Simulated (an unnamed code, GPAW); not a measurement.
**methylbenzenedithiol between two Ir chains: transmission at several levels**

How well does methylbenzenedithiol between two Ir chains conduct at low bias, and how far do basis and functional move the answer?

Main program and level: GPAW 26.7.0 and the unnamed code; GPAW LCAO, PAW setups; Landauer transmission from Green's functions with principal layers (ASE), zero bias.

## 1. The starting structure

The cell holds 29 atoms: 14 Ir, 2 S, 7 C and 6 H. Cell: a = 15.692 Å, b = 10.529 Å, c = 39.852 Å, α = 90.0°, β = 90.0°, γ = 90.0°. Regions: left lead, 7 atoms (7 Ir); channel, 15 atoms (2 S, 7 C and 6 H); right lead, 7 atoms (7 Ir). Vacuum lies along a and b. The structure is stacked along c, and the current runs across the ab planes.

## 2. Plane waves, PBE

Plane waves give the reference curve, free of the bias of atom-centred orbitals.

File input.yaml:

```yaml
crystal:
  lattice:
    - [15.6919652879, 0.0, 0.0]
    - [0.0, 10.5285416722, 0.0]
    - [0.0, 0.0, 39.8520262541]
  atoms:
    - { symbol: Ir, position: [0.5, 0.5, 0.028856751] }
    - { symbol: Ir, position: [0.5, 0.5, 0.0865702531] }
    - { symbol: Ir, position: [0.5, 0.5, 0.1442837552] }
    - { symbol: Ir, position: [0.5, 0.5, 0.2019972573] }
    - { symbol: Ir, position: [0.5, 0.5, 0.2597107593] }
    - { symbol: Ir, position: [0.5, 0.5, 0.3174242614] }
    - { symbol: Ir, position: [0.5, 0.5, 0.3751377635] }
    - { symbol: S, position: [0.580437247, 0.407858553, 0.4202049365] }
    - { symbol: C, position: [0.578289311, 0.403623035, 0.4648181417] }
    - { symbol: H, position: [0.440843032, 0.399526613, 0.4686678943] }
    - { symbol: H, position: [0.714939117, 0.403511327, 0.4692553076] }
    - { symbol: C, position: [0.501116634, 0.400020486, 0.4821112565] }
    - { symbol: C, position: [0.654724611, 0.401816931, 0.4828298069] }
    - { symbol: C, position: [0.500460461, 0.395939573, 0.517153964] }
    - { symbol: C, position: [0.655127799, 0.397703157, 0.5181335964] }
    - { symbol: H, position: [0.792887638, 0.398567938, 0.5185748947] }
    - { symbol: H, position: [0.439427483, 0.392394783, 0.5300683594] }
    - { symbol: C, position: [0.576886693, 0.39528575, 0.5353562422] }
    - { symbol: C, position: [0.739344777, 0.395778163, 0.5361972312] }
    - { symbol: H, position: [0.745770694, 0.308684726, 0.5509866704] }
    - { symbol: H, position: [0.745284555, 0.478673176, 0.5526131589] }
    - { symbol: S, position: [0.57060122, 0.389601264, 0.580104124] }
    - { symbol: Ir, position: [0.5, 0.5, 0.6248622365] }
    - { symbol: Ir, position: [0.5, 0.5, 0.6825757386] }
    - { symbol: Ir, position: [0.5, 0.5, 0.7402892407] }
    - { symbol: Ir, position: [0.5, 0.5, 0.7980027427] }
    - { symbol: Ir, position: [0.5, 0.5, 0.8557162448] }
    - { symbol: Ir, position: [0.5, 0.5, 0.9134297469] }
    - { symbol: Ir, position: [0.5, 0.5, 0.971143249] }
kpoints:
  mp_grid: { grid: [1, 1, 2] }
hamiltonian:
  xc: pbe
scf:
  occupations: { method: fermi_dirac, width: 0.1 }
output:
  transmission:
    leads: [[0, 1]]
    e_range: [-2, 2]
    de: 0.05
    kmesh: [1, 1]
    reduced_basis: true
  write_potential: true
  write_density: true
  volumetric_format: npy
  elf: true
```

Run with:

```bash
$ dft run input.yaml --threads 2 --pin off --max-ram 4096MiB --backend cpu --events-out ev --progress --plain --runs-dir out
```

Numbers of over 12 decimals in the logs are rounded to 6 here.

Output:

```text
Engine: dft, x86_64-unknown-linux-gnu
Pseudopotentials: kind: paw
Pseudopotential: Ir, paw, valence charge 17, recommended cutoff 420 eV (normal), Ir.paw
Pseudopotential: S, paw, valence charge 6, recommended cutoff 420 eV (normal), S.paw
Pseudopotential: C, paw, valence charge 4, recommended cutoff 420 eV (normal), C.paw
Pseudopotential: H, paw, valence charge 1, recommended cutoff 420 eV (normal), H.paw
Functional definition: PBE
  parameter kappa = 0.804
  parameter beta = 0.066725
  exchange = pbe_x(kappa = kappa, mu = beta*pi^2/3)
  correlation = pbe_c(beta = beta)
Error: memory limit exceeded: the `scf loop` phase needs 5.54 GiB against the run's memory maximum of 4.00 GiB; largest carriers: eigensolver slots 1.34 GiB, projector tables 1.00 GiB, wavefunctions 0.66 GiB, ion tables 0.56 GiB, iteration grids 0.53 GiB; wavefunction blocks cannot be spilled: output.elf is not yet supported with spilled wavefunction blocks
with nothing else changed it takes a maximum of at least 5.55 GiB, with nothing to spare, and 6.10 GiB leaves up to a tenth: --max-ram 6.10GiB where that set the maximum, else more of the term that did, and with no share typed, where 6.10 GiB is over 0.88 of the host's memory or its container's limit, a share of 0.88 or more that holds the maximum too (--max-ram-frac F), where one does; The budget is ten elevenths of [...]
```

Run time: 11 s. Hardware: 2 threads of Intel Xeon Platinum 8259CL at 2.50GHz (Skylake/Cascade Lake), shared host; peak memory 0.5 GiB.

The program refused the input before any cycle.

The program's message: “Error: memory limit exceeded: the `scf loop` phase needs 5.54 GiB against the run's memory maximum of 4.00 GiB; largest carriers: eigensolver slots 1.34 GiB, projector tables 1.00 GiB, wavefunctions 0 …”

## 3. GPAW, dzp

The script solves lead and junction separately, takes H and S in the orbital basis, and joins semi-infinite leads through their self-energies; the dzp basis is the working standard.

This step: GPAW LCAO, PAW setups; Landauer transmission from Green's functions with principal layers (ASE), zero bias (GPAW 26.7.0).

File run.py:

```python
import json
import numpy as np
from ase import Atoms
from ase.transport.calculators import TransportCalculator
from gpaw import GPAW, FermiDirac
from gpaw.lcao.tools import get_lcao_hamiltonian
from scipy.linalg import eigh

# The junction with lead layers at both ends, along the third cell vector
device = Atoms(
    ['Ir', 'Ir', 'Ir', 'Ir', 'Ir', 'Ir', 'Ir', 'S', 'C', 'H', 'H', 'C', 'C', 'C', 'C', 'H', 'H', 'C', 'C', 'H', 'H', 'S', 'Ir', 'Ir', 'Ir', 'Ir', 'Ir', 'Ir', 'Ir'],
    positions=[
        [7.84598, 5.26427, 1.15000],
        [7.84598, 5.26427, 3.45000],
        [7.84598, 5.26427, 5.75000],
        [7.84598, 5.26427, 8.05000],
        [7.84598, 5.26427, 10.35000],
        [7.84598, 5.26427, 12.65000],
        [7.84598, 5.26427, 14.95000],
        [9.10820, 4.29416, 16.74602],
        [9.07450, 4.24956, 18.52394],
        [6.91769, 4.20643, 18.67737],
        [11.21880, 4.24839, 18.70077],
        [7.86350, 4.21163, 19.21311],
        [10.27392, 4.23055, 19.24175],
        [7.85321, 4.16867, 20.60963],
        [10.28024, 4.18723, 20.64867],
        [12.44197, 4.19634, 20.66626],
        [6.89548, 4.13134, 21.12430],
        [9.05249, 4.16178, 21.33503],
        [11.60177, 4.16697, 21.36855],
        [11.70261, 3.25000, 21.95794],
        [11.69498, 5.03973, 22.02275],
        [8.95385, 4.10193, 23.11832],
        [7.84598, 5.26427, 24.90203],
        [7.84598, 5.26427, 27.20203],
        [7.84598, 5.26427, 29.50203],
        [7.84598, 5.26427, 31.80203],
        [7.84598, 5.26427, 34.10203],
        [7.84598, 5.26427, 36.40203],
        [7.84598, 5.26427, 38.70203]],
    cell=[[15.69197, 0.0, 0.0], [0.0, 10.52854, 0.0], [0.0, 0.0, 39.85203]],
    pbc=True)

# One principal layer of the lead: the first 5 atoms of the device
lead = Atoms(
    ['Ir', 'Ir', 'Ir', 'Ir', 'Ir'],
    positions=[
        [7.84598, 5.26427, 1.15000],
        [7.84598, 5.26427, 3.45000],
        [7.84598, 5.26427, 5.75000],
        [7.84598, 5.26427, 8.05000],
        [7.84598, 5.26427, 10.35000]],
    cell=[[15.69197, 0.0, 0.0], [0.0, 10.52854, 0.0], [0.0, 0.0, 11.5]],
    pbc=True)

settings = dict(mode='lcao', basis='dzp', xc='PBE', h=0.2,
                occupations=FermiDirac(0.1), maxiter=250,
                mixer=dict(beta=0.1, nmaxold=8, weight=100.0),
                convergence=dict(density=0.0001))
energies = np.arange(-2, 2 + 1e-9, 0.05)
eta = 0.0001
n1, n2 = 1, 1
# k and -k transmit alike, so half of the mesh across the current serves
mesh = [(i, j) for i in range(n1) for j in range(n2) if (i, j) <= (-i % n1, -j % n2)]
weights = np.array([1 if (i, j) == (-i % n1, -j % n2) else 2 for i, j in mesh]) / (n1 * n2)


def ground_state(atoms, size, txt):
    atoms.calc = GPAW(kpts={'size': size, 'gamma': True}, symmetry={'tolerance': 1e-3}, txt=txt, **settings)
    atoms.get_potential_energy()
    return atoms.calc.get_fermi_level()


def blocks(atoms, fermi, points, nz, cells):
    """H - E_F S and S between cell 0 and the cells above it, at each point across the current."""
    kz = np.arange(nz) / nz
    calc = atoms.calc.fixed_density(kpts=[(*k, z) for k in points for z in kz], symmetry='off', txt=None)
    H, S = get_lcao_hamiltonian(calc)
    H = (H - fermi * S).reshape(len(H), len(points), nz, *S.shape[1:])
    S = S.reshape(H.shape[1:])
    phases = [np.exp(-2j * np.pi * kz * R) / nz for R in cells]
    return [(np.einsum('skzij,z->ksij', H, p), np.einsum('kzij,z->kij', S, p)) for p in phases]


def pair(a, b):
    return np.block([[a, b], [b.T.conj(), a]])


def count_channels(h, s, cells, nk=240):
    """Half the number of times that the lead's bands cross each energy, unfolded to its shortest repeat."""
    b = len(h) // cells
    bands = []
    for k in (np.arange(nk + 1) + 0.5) / nk:
        hk, sk = h[:b, :b].copy(), s[:b, :b].copy()
        for R in range(1, cells):
            phase, block = np.exp(2j * np.pi * k * R), slice(R * b, (R + 1) * b)
            hk += h[:b, block] * phase + (h[:b, block] * phase).T.conj()
            sk += s[:b, block] * phase + (s[:b, block] * phase).T.conj()
        bands.append(eigh(hk, sk, eigvals_only=True))
    below = np.array(bands)[:, :, None] < energies
    return (below[1:] != below[:-1]).sum((0, 1)) / 2


fermi_lead = ground_state(lead, (1, 1, 10), 'lead.txt')
fermi_device = ground_state(device, (1, 1, 2), 'device.txt')
T, channels, eigen, tail, misfit, shifts = [], [], [], 0.0, 0.0, []
for first in range(0, len(mesh), 132):
    points = [(i / n1, j / n2) for i, j in mesh[first:first + 132]]
    (H0k, S0k), (H1k, S1k), (H2k, _) = blocks(lead, fermi_lead, points, 5, range(3))
    [(Hk, Sk)] = blocks(device, fermi_device, points, 2, [0])
    tail = max(tail, abs(H2k).max())
    for H0, S0, H1, S1, H, S in zip(H0k, S0k, H1k, S1k, Hk, Sk):
        n = len(S0)
        # Shift the lead onto the potential of the device's first layer
        shift = ((H[:, 0, 0] - H0[:, 0, 0]) / S0[0, 0]).real.mean()
        shifts.append(shift)
        misfit = max(misfit, abs(H[:, :n, :n] - H0 - shift * S0).max())
        Tk, Ck, Ek = [], [], []
        for s in range(len(H)):
            t = s % len(H0)  # a lead without moments serves both spins
            h1, s1 = pair(H0[t] + shift * S0, H1[t] + shift * S1), pair(S0, S1)
            leads = dict(h1=h1, s1=s1, energies=energies, eta=eta, eta1=eta, eta2=eta)
            calc = TransportCalculator(h=H[s], s=S, eigenchannels=3, **leads)
            Tk.append(calc.get_transmission())
            Ek.append(np.sort(calc.eigenchannels_ne, axis=0)[::-1])
            Ck.append(count_channels(h1, s1, 10))
        T.append(Tk)
        channels.append(Ck)
        eigen.append(Ek)
T, channels = np.array(T), np.array(channels)
mean, open_channels = np.einsum('kse,k->se', T, weights), np.einsum('kse,k->se', channels, weights)

print(f'basis functions: device {len(S)}, principal layer {n}')
print(f'Fermi level: lead {fermi_lead:.4f} eV, device {fermi_device:.4f} eV; lead shifted by {np.mean(shifts):.4f} eV')
print(f'largest coupling past the next layer {tail:.2e} eV, largest misfit of the first layer {misfit:.3f} eV')
print('  E-E_F (eV)   ' + 'T (one spin)  channels')
for e, t, c in zip(energies, mean.T, open_channels.T):
    print(f'{e:10.3f}  ', *[f'{x:11.4e}' for x in t], *[f'{x:9.4f}' for x in c])

kT = 8.617333e-5 * 500
fine = np.linspace(energies[0], energies[-1], 4001)
both = np.exp(np.interp(fine, energies, np.log(np.maximum(mean.sum(0) * 2 / len(mean), 1e-30))))
fermi = lambda mu: 1 / (1 + np.exp(np.clip((fine - mu) / kT, -200, 200)))
slope = fermi(0) * (1 - fermi(0)) / kT
G = np.trapezoid(both * slope, fine) / 2
seebeck = -np.trapezoid(both * slope * fine, fine) / (2 * G * 500) * 1e6
print(f'conductance at 500 K: {G:.5g} G0 a cell; thermopower {seebeck:.4g} uV/K')
bias = [0.1, 0.2, 0.5, 1.0, 1.5, 2.0]
current = [38.74 * np.trapezoid(both * (fermi(V / 2) - fermi(-V / 2)), fine) for V in bias]
for V, I in zip(bias, current):
    print(f'current from the zero-bias T(E) at {V} V: {I:.5g} uA')
zero = abs(energies).argmin()
json.dump(dict(energies=energies.tolist(), T=mean.tolist(), channels=open_channels.tolist(), G=G, seebeck=seebeck,
               bias=bias, current=current, tail=tail, misfit=misfit, shift=np.mean(shifts), n_device=len(S), n_lead=n,
               fermi=[fermi_lead, fermi_device], energy=device.get_potential_energy(),
               moments=device.get_magnetic_moments().tolist(), mesh=mesh, weights=weights.tolist(),
               T_k=T[:, :, zero].tolist(), eigen=np.array(eigen[0]).tolist()), open('result.json', 'w'))
```

Run with:

```bash
$ OMP_NUM_THREADS=1 OPENBLAS_NUM_THREADS=2 python run.py
```

Output:

```text
basis functions: device 525, principal layer 135
Fermi level: lead -4.6513 eV, device -4.4830 eV; lead shifted by -0.0094 eV
largest coupling past the next layer 1.48e-06 eV, largest misfit of the first layer 0.227 eV
  E-E_F (eV)   T (one spin)  [channel counts left out]
    -2.000    9.4317e-01
    -1.950    1.0222e+00
    -1.900    1.0643e+00
    -1.850    1.0665e+00
    -1.800    1.0393e+00
    -1.750    1.0040e+00
    -1.700    1.0239e+00
    -1.650    8.2104e-01
    -1.600    8.2970e-01
    -1.550    8.2607e-01
    -1.500    8.3261e-01
    -1.450    8.5317e-01
    -1.400    8.9059e-01
    -1.350    9.5454e-01
    -1.300    1.0104e+00
    -1.250    1.0168e+00
[...]
1.650    3.3834e-02
     1.700    3.2615e-02
     1.750    3.1105e-02
     1.800    2.9039e-02
     1.850    2.5862e-02
     1.900    1.9913e-02
     1.950    9.0723e-03
     2.000    8.7045e-03
conductance at 500 K: 0.90507 G0 a cell; thermopower -5.253 uV/K
current from the zero-bias T(E) at 0.1 V: 6.9665 uA
current from the zero-bias T(E) at 0.2 V: 13.645 uA
current from the zero-bias T(E) at 0.5 V: 29.554 uA
current from the zero-bias T(E) at 1.0 V: 46.794 uA
current from the zero-bias T(E) at 1.5 V: 62.895 uA
current from the zero-bias T(E) at 2.0 V: 81.505 uA
```

This step gave:

```yaml
conductance: 0.9051 G₀
largest_coupling_past_the_next_principal_layer: 1.48e-6 eV
largest_misfit_of_the_first_principal_layer: 0.2269 eV
shift_that_aligns_the_lead: -0.009365 eV
basis_functions_of_the_junction: 525
basis_functions_of_a_principal_layer: 135
transmission_at_the_fermi_level_one_spin: 0.9438
```

One spin. Transmission, zone mean against energy, zero at the Fermi level:

```csv
energy (eV),"transmission, zone mean"
-2.00,0.943
-1.90,1.06
-1.85,1.07
-1.80,1.04
-1.70,1.02
-1.55,0.826
-1.45,0.853
-1.35,0.955
-1.25,1.02
-1.15,1.02
-1.05,1.01
-0.90,0.914
-0.80,0.853
-0.70,0.775
-0.60,0.686
-0.50,0.654
-0.40,0.631
-0.25,0.577
-0.15,0.734
-0.05,0.879
0.00,0.944
0.05,0.989
0.10,1.000
0.15,0.783
0.25,0.410
0.40,0.203
0.50,0.144
0.60,0.109
0.70,0.0842
0.80,0.0682
0.90,0.0587
1.05,0.0502
1.15,0.0461
1.25,0.0428
1.35,0.0402
1.45,0.0380
1.55,0.0359
1.70,0.0326
1.80,0.0290
1.90,0.0199
2.00,0.00870
```

Not self-consistent under bias; the bias window is split evenly. Current through one cell, from the zero-bias transmission against bias:

```csv
bias (V),"current through one cell, from the zero-bias transmission (μA)"
0.100,6.97
0.200,13.6
0.500,29.6
1.000,46.8
1.500,62.9
2.000,81.5
```

Transmission of the three most open eigenchannels against energy, zero at the Fermi level:

```csv
energy (eV),channel 1,channel 2,channel 3
-2.00,0.891,0.0514,3.8e-4
-1.85,0.987,0.0786,6.3e-4
-1.70,0.946,0.0774,6.3e-4
-1.60,0.765,0.0637,8.2e-4
-1.45,0.823,0.0295,8.2e-4
-1.30,0.993,0.0156,0.00145
-1.15,0.995,0.0214,0.00228
-1.05,0.989,0.0181,0.00224
-0.90,0.896,0.0151,0.00265
-0.75,0.803,0.0136,0.00295
-0.60,0.671,0.0118,0.00320
-0.50,0.640,0.0111,0.00343
-0.35,0.587,0.00944,0.00347
-0.20,0.620,0.00900,0.00388
-0.05,0.869,0.00682,0.00303
0.00,0.935,0.00634,0.00266
0.05,0.981,0.00570,0.00216
0.20,0.553,0.00226,0.00105
0.35,0.247,0.00154,6.1e-4
0.50,0.142,0.00122,3.4e-4
0.60,0.108,0.00108,2.2e-4
0.75,0.0746,9.0e-4,7.9e-5
0.90,0.0580,7.2e-4,9.0e-6
1.05,0.0495,6.3e-4,1.2e-5
1.15,0.0455,5.9e-4,1.5e-5
1.30,0.0409,5.2e-4,2.0e-5
1.45,0.0375,4.6e-4,2.5e-5
1.60,0.0345,4.0e-4,3.0e-5
1.70,0.0322,3.5e-4,3.1e-5
1.85,0.0256,2.2e-4,2.2e-5
2.00,0.00870,6.5e-12,0
```

Couplings past the next layer reach 1.5e-6 eV, small enough to drop; the matrix elements of the cell's first layer differ from the bulk lead's by up to 0.23 eV. That layer keeps its own values in the calculation, and only beyond it is the lead taken as perfect. The Fermi levels of lead and junction count from different zeros of potential, one for each periodic cell; with both set to zero, the small remaining shift is what aligns them. Without spin-orbit coupling, which is large for these atoms, channel counts and T are those of the scalar-relativistic bands. By hand: G = 0.9051 × 77.48 μS = 70.1 μS, a resistance of 14.3 kΩ; at 0.1 V a linear junction would pass 7.01 μA, and the integral over the bias window gives 6.97 μA.

## 4. GPAW, szp: basis = "szp(dzp)"

One radial function a shell plus polarisation makes the matrices smaller; the question is what that costs.

run.py, as its differences from that of step 3:

```diff
@@ -56,3 +56,3 @@
 
-settings = dict(mode='lcao', basis='dzp', xc='PBE', h=0.2,
+settings = dict(mode='lcao', basis='szp(dzp)', xc='PBE', h=0.2,
                 occupations=FermiDirac(0.1), maxiter=250,
```

Output:

```text
basis functions: device 315, principal layer 75
Fermi level: lead -4.3696 eV, device -4.4173 eV; lead shifted by -0.0088 eV
largest coupling past the next layer 1.48e-06 eV, largest misfit of the first layer 0.245 eV
  E-E_F (eV)   T (one spin)  [channel counts left out]
    -2.000    9.6409e-01
    -1.950    1.0310e+00
    -1.900    1.0596e+00
    -1.850    1.0545e+00
    -1.800    1.0292e+00
    -1.750    9.9871e-01
    -1.700    9.7370e-01
    -1.650    9.5946e-01
    -1.600    9.5732e-01
    -1.550    9.6605e-01
    -1.500    9.8256e-01
    -1.450    1.0017e+00
    -1.400    1.0144e+00
    -1.350    1.0025e+00
    -1.300    9.0560e-01
    -1.250    8.8285e-01
[...]
1.650    4.9842e-02
     1.700    4.9808e-02
     1.750    4.9534e-02
     1.800    4.8693e-02
     1.850    4.6577e-02
     1.900    4.1370e-02
     1.950    1.9003e-02
     2.000    1.8001e-02
conductance at 500 K: 0.81761 G0 a cell; thermopower -6.637 uV/K
current from the zero-bias T(E) at 0.1 V: 6.2795 uA
current from the zero-bias T(E) at 0.2 V: 12.204 uA
current from the zero-bias T(E) at 0.5 V: 25.167 uA
current from the zero-bias T(E) at 1.0 V: 37.827 uA
current from the zero-bias T(E) at 1.5 V: 49.238 uA
current from the zero-bias T(E) at 2.0 V: 63.159 uA
```

This step gave:

```
conductance                                 : 0.8176 G₀
largest misfit of the first principal layer : 0.2452 eV
shift that aligns the lead                  : -0.008756 eV
basis functions of the junction             : 315
basis functions of a principal layer        : 75
transmission at the Fermi level (one spin)  : 0.8553
```

One spin. Table of transmission, zone mean by energy, zero at the Fermi level:

```csv
energy (eV),"transmission, zone mean"
-2.00,0.964
-1.90,1.06
-1.80,1.03
-1.70,0.974
-1.55,0.966
-1.45,1.00
-1.35,1.00
-1.25,0.883
-1.15,0.861
-1.05,0.834
-0.90,0.657
-0.80,0.594
-0.70,0.532
-0.60,0.466
-0.50,0.455
-0.40,0.461
-0.25,0.449
-0.15,0.613
-0.05,0.788
0.00,0.855
0.05,0.920
0.10,0.991
0.15,0.563
0.25,0.275
0.40,0.150
0.50,0.113
0.60,0.0902
0.70,0.0750
0.80,0.0644
0.90,0.0603
1.05,0.0552
1.15,0.0529
1.25,0.0514
1.35,0.0504
1.45,0.0499
1.55,0.0498
1.70,0.0498
1.80,0.0487
1.90,0.0414
2.00,0.0180
```

Not self-consistent under bias; the bias window is split evenly. The current through one cell, from the zero-bias transmission by bias:

```csv
bias (V),"current through one cell, from the zero-bias transmission (μA)"
0.100,6.28
0.200,12.2
0.500,25.2
1.000,37.8
1.500,49.2
2.000,63.2
```

The transmission of the three most open eigenchannels by energy, zero at the Fermi level:

```csv
energy (eV),channel 1,channel 2,channel 3
-2.000,0.914,0.0498,1.6e-4
-1.800,0.951,0.0778,2.5e-4
-1.600,0.905,0.0522,2.8e-4
-1.400,0.996,0.0183,3.2e-4
-1.200,0.858,0.0137,8.7e-4
-1.000,0.767,0.0117,9.9e-4
-0.800,0.583,0.00932,0.00133
-0.600,0.458,0.00718,0.00150
-0.400,0.453,0.00661,0.00156
-0.200,0.498,0.00666,0.00161
0.000,0.848,0.00662,8.2e-4
0.200,0.369,0.00248,3.0e-4
0.400,0.149,0.00134,1.7e-4
0.600,0.0892,8.8e-4,7.9e-5
0.800,0.0638,6.3e-4,1.4e-5
1.000,0.0561,5.2e-4,2.1e-5
1.200,0.0516,4.3e-4,3.1e-5
1.400,0.0497,3.6e-4,4.2e-5
1.600,0.0495,2.9e-4,5.5e-5
1.800,0.0484,2.2e-4,5.7e-5
2.000,0.0180,1.8e-11,3.2e-12
```

The conductance, 0.818 G₀, lies 10 % below that of the dzp run.

(Continued in part 2 of 2.)

[Logs are printed without paths, hosts, clocks, repeated set-up lines and the standing remarks that a program may print on its own settings, such as how far it seeks lower states.]

[Hosts, paths, dates, database ids (printed as entryN), source tags and the programs' standing remarks are cut or masked in the printed files.]
